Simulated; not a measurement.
# Scatterers in a linear Cu chain, part 6 of 6

Aim: how strongly do single defects scatter electrons in this chain?

DFT RPBE, plane waves, PAW; relaxation of a chain's period (the session's first sound run).

So far, conductance of the junction (G₀): step 5 (transmission, 13 atoms, spin collinear, defect one Cu replaced by Ru) 0.953; step 8 (transmission, 13 atoms, spin none, defect one Cu replaced by Zn) 0.995; step 11 (transmission between the leads, 17 atoms, spin none, defect CCCC set into the …) 0.00711.

**12. A repeat with changed settings: output.transmission.reduced_basis = false**

This step: DFT RPBE, plane waves, PAW; transmission of a junction in a chain; changed: output.transmission.reduced_basis = false.

System of this step: linear Cu chain, one Cu replaced by Ru. The cell holds 13 atoms: 12 Cu and 1 Ru. Cell: a = 7.500 Å, b = 7.500 Å, c = 30.727 Å, α = 90.0°, β = 90.0°, γ = 90.0°. Regions: held atoms, 7 atoms (7 Cu); free atoms, 6 atoms (5 Cu and 1 Ru). Vacuum lies along a and b. The structure's axis is c.

The atoms of the transmission run (one Cu replaced by Ru) are kept and the input is varied, to see whether the result depends on it. The ELF is not written this time.

Contents of input.yaml:

```yaml
crystal:
  lattice:
    - [7.5, 0.0, 0.0]
    - [0.0, 7.5, 0.0]
    - [0.0, 0.0, 30.7271046627]
  atoms:
    - { symbol: Cu, position: [0.5, 0.5, -1.0e-10] }
    - { symbol: Cu, position: [0.5, 0.5, 0.0762922129] }
    - { symbol: Cu, position: [0.5, 0.5, 0.1525844264] }
    - { symbol: Cu, position: [0.5, 0.5, 0.2288766399] }
    - { symbol: Cu, position: [0.5, 0.5, 0.3060385478], spin: 0.07 }
    - { symbol: Cu, position: [0.5, 0.5, 0.3828605784], spin: 0.26 }
    - { symbol: Ru, position: [0.5, 0.5, 0.4615040415], spin: 2.33 }
    - { symbol: Cu, position: [0.5, 0.5, 0.5401429519], spin: 0.26 }
    - { symbol: Cu, position: [0.5, 0.5, 0.6169627627], spin: 0.07 }
    - { symbol: Cu, position: [0.5, 0.5, 0.6940933035] }
    - { symbol: Cu, position: [0.5, 0.5, 0.7711233604] }
    - { symbol: Cu, position: [0.5, 0.5, 0.8474155739] }
    - { symbol: Cu, position: [0.5, 0.5, 0.9237077869] }
magnetization:
  spin_polarized: true
kpoints:
  mp_grid: { grid: [1, 1, 4] }
scf:
  occupations: { method: fermi_dirac, width: 0.05 }
hamiltonian:
  xc: rpbe
output:
  transmission:
    e_range: [-2, 2]
    de: 0.035
    kmesh: [1, 1]
    reduced_basis: false
    leads: [[12, 0]]
  dos: { projected: true, e_range: [-4, 3] }
  write_potential: true
  write_density: true
  volumetric_format: npy
```

The run is started by

```
> dft run input.yaml --threads 4 --pin off --max-ram 8192MiB --backend cpu --events-out ev --progress --plain --runs-dir out
```

Numbers of over 12 decimals in the logs are rounded to 6 here.

The program printed:

```text
[...]
Crystal: 13 atoms, lattice volume = 1728.400 Å³
Basis set: ecut = 420 eV, 33815 PW (Γ)
Bands: 149, of which v1, the nominal top of the filled ones, is band 122 counted from 1 (121 counted from 0)
Symmetry: 8 space group operations
[...]
k-points: 3 of 4 (time reversal used)
[...]
Starting moments: Σ|m| = 2.99 μB on 5 of 13 sites
[...]
SCF iter   1: F=—  HF=-85427.359833 eV  |F-HF|=—  |Δ(HF+E_count)|=         —  Δρ=2.71e-2 (↑1.60e-2 ↓2.71e-2)  dr2=2.00e1  dr2_m=1.27e0  M=4.202 μB ∫|m|=4.395 μB  β_m=0.30  ethr=3.10e-3  ⟨swp⟩=7.8  Hψ=3787  notcnv=0  defer=17
[...]
SCF iter  22: F=-85425.725678 eV  HF=-85425.725678 eV  |F-HF|=1.02e-7  |Δ(HF+E_count)|=   1.18e-8  Δρ=1.45e-6 (↑8.45e-7 ↓1.45e-6)  dr2=6.35e-8  dr2_m=6.62e-9  M=4.005 μB ∫|m|=4.232 μB  ethr=3.05e-11  ⟨swp⟩=3.3  Hψ=2012  notcnv=0
SCF 1 converged in 22 iterations: F = -85425.725678 eV  dr2 = 6.35e-8
[...]
transmission: 11 of 90 steps passed
transmission: 19 of 90 steps passed
[...]
transmission: 90 of 90 steps passed
Symmetry: 4 space group operations
[...]
SCF iter   3: F=—  HF=-85425.725663 eV  |F-HF|=—  |Δ(HF+E_count)|=   4.63e-2  Δρ=1.19e-3 (↑4.49e-4 ↓1.19e-3)  dr2=1.28e-1  dr2_m=3.05e-3  M=3.989 μB ∫|m|=4.225 μB  ethr=4.10e-7  ⟨swp⟩=1.0  Hψ=3130  notcnv=0
[...]
SCF converged after 22 iterations
Magnetization: 4.0049 μB (124.0025 up, 119.9975 down)
Absolute magnetization: 4.2326 μB (∫|ρ↑−ρ↓|, with the PAW one-centre terms)
[...]
Per-site moments (μB) at R_I (Å): [(0.011568, 0.966999), (0.00966553, 0.966999), (0.013810, 0.966999), (0.033509, 0.966999), (0.070867, 0.973714), (0.253882, 0.973714), (2.329092, 0.996743), (0.254025, 0.973686), (0.071187, 0.973686), (0.033635, 0.976351), (0.013215, 0.966999), (0.00951659, 0.966999), (0.011534, 0.966999)]
Free energy (F): -85425.725678 eV
[...]
Internal energy: -85425.597768 eV  (E = F + TS)
E sigma→0 (E₀):  -85425.661723 eV
Entropy (-TS):   -0.127909 eV (-9.839 meV/atom)
Fermi energy:    -2.970165 eV
[...]
--- Band table (eV; the first three rows and the last of 6) ---
  k-point 0 ↑: bands = [... 118 lower, -3.2408, -3.2363, -3.2363, -3.1456, -3.1055, -3.1055, -2.5662, -2.5372, ... 23 higher]
  k-point 1 ↑: bands = [... 118 lower, -3.2330, -3.2330, -3.2124, -3.1454, -3.1064, -3.1064, -2.8200, -2.2394, ... 23 higher]
  k-point 2 ↑: bands = [... 118 lower, -3.2298, -3.2298, -3.1453, -3.1073, -3.1073, -3.0603, -3.0229, -1.8963, ... 23 higher]
  k-point 2 ↓: bands = [... 118 lower, -3.0827, -3.0691, -3.0288, -2.7444, -2.7444, -2.5245, -2.1984, -1.8638, ... 23 higher]
--- Transmission ---
  basis      : 497 plane waves across, 45 finite elements along
  points     : 1, standing for a mesh of 1 x 1
[...]
filled         : 48.1 meV over the level at which it is neutral
    channels       : 1.000000e0 up, 1.000000e0 down
[...]
junction   : crystal 0 to crystal 0, 0.47 to 28.86 Å
    transmission   : 9.790220e-1 up, 9.322533e-1 down
    conductance    : 1.3130e14 S/m² at 300 K (1.3278e14 on every other energy)
[...]
resistance     : 6.4039e-4 Ω µm² beyond half of each lead's own
```

Wall time 32 min (4 threads of Arm Neoverse N1, shared host); peak memory 5.1 GiB.

This step gave:

| Item | Value |
| --- | --- |
| energy at zero smearing | -85425.6617 eV |
| transmission at the energy nearest the Fermi level, spin down | 0.9323 |
| step of the lead's Hamiltonian | 12.8 meV |
| conductance of the junction | 0.9532 G₀ |

Transmission against energy, zero at the Fermi level:

```csv
energy (eV),spin up,spin down
-2.000,0.937,0.748
-1.790,0.906,0.673
-1.615,0.946,0.561
-1.405,1.81,0.393
-1.370,1.86,0.373
-1.195,1.59,0.245
-0.985,0.667,1.25
-0.845,1.13,1.11
-0.810,1.12,1.10
-0.600,1.02,1.15
-0.390,1.00,1.11
-0.215,0.984,1.07
-0.005,0.979,0.932
0.205,0.987,0.685
0.415,0.994,0.0348
0.590,0.997,0.304
0.800,0.999,0.710
1.010,0.999,0.854
1.185,0.999,0.907
1.395,0.999,0.940
1.605,0.999,0.958
1.815,0.999,0.968
```

The open channels of the lead by energy, zero at the Fermi level:

```csv
energy (eV),spin up,spin down
-2.000,1,1
-1.790,1,1
-1.615,1,1
-1.405,3,3
-1.195,3,3
-0.985,4,3
-0.810,5,4
-0.600,6,6
-0.390,4,4
-0.215,4,4
-0.005,1,1
0.205,1,1
0.415,1,1
0.590,1,1
0.800,1,1
1.010,1,1
1.185,1,1
1.395,1,1
1.605,1,1
1.815,1,1
```

It took 32 min against 14 min for the run it varies, and the conductance is 0.953 G₀ against 0.953 G₀.

The total moment, absolute moment, transmission at the energy nearest the Fermi level, spin up and transmission at the energy nearest the Fermi level, spin down stay within 0.2 % plus 0.001 of the run it varies.

**13. Outcome**

```
conductance of the perfect wire      : 1.07 G₀
conductance, one Cu replaced by Ru   : 0.953 G₀
thermopower, one Cu replaced by Ru   : 2.70 μV/K
conductance, one Cu replaced by Zn   : 0.995 G₀
thermopower, one Cu replaced by Zn   : 0.504 μV/K
conductance, CCCC set into the chain : 0.00711 G₀ (one error term of 1686 %, so a rough value at best)
```

What this shows: The lowest conductance comes with CCCC set into the chain (0.00711 G₀) and the highest with one Cu replaced by Zn (0.995 G₀). With one Cu replaced by Ru, 90 % of the conductance of that run's own lead (1.06 G₀) is left, so it scatters little at the Fermi level. With one Cu replaced by Zn, 94 % of the conductance of that run's own lead (1.05 G₀) is left, so it scatters little at the Fermi level. With CCCC set into the chain, 1 % of the conductance of that run's own lead (1.01 G₀) is left, so it blocks most of the current. A plain interpolation of the computed T(E) gives 0.00827 G₀ for that run; the program's 0.00711 G₀ comes from its own average, which also places band edges between the computed energies. Transport is coherent and elastic here: the atoms are frozen, so scattering by vibrations plays no part. No search over magnetic orders was made; another may lie lower. In 1 run the program finds the step of the lead's Hamiltonian too large, so longer leads may change the transmission. One term of the program's error estimate for a conductance, of a junction or of the perfect wire, exceeds 1000 % in this session. A cell with an odd number of electrons ran without spin; a level of the scatterer near the Fermi level could split if spin were allowed. Conductances of a perfect chain off the multiples of half a G0 come from band edges within the thermal window; the square box also splits pairs of bands that an isolated chain keeps degenerate, which moves such edges. The lead's cell of one atom keeps the chain straight and evenly spaced; a zigzag or dimerised form may lie lower.

[Logs are printed without paths, hosts, clocks, repeated set-up lines and the standing remarks that a program may print on its own settings, such as how far it seeks lower states.]

[Hosts, paths, dates, database ids (printed as entryN), source tags and the programs' standing remarks are cut or masked in the printed files.]
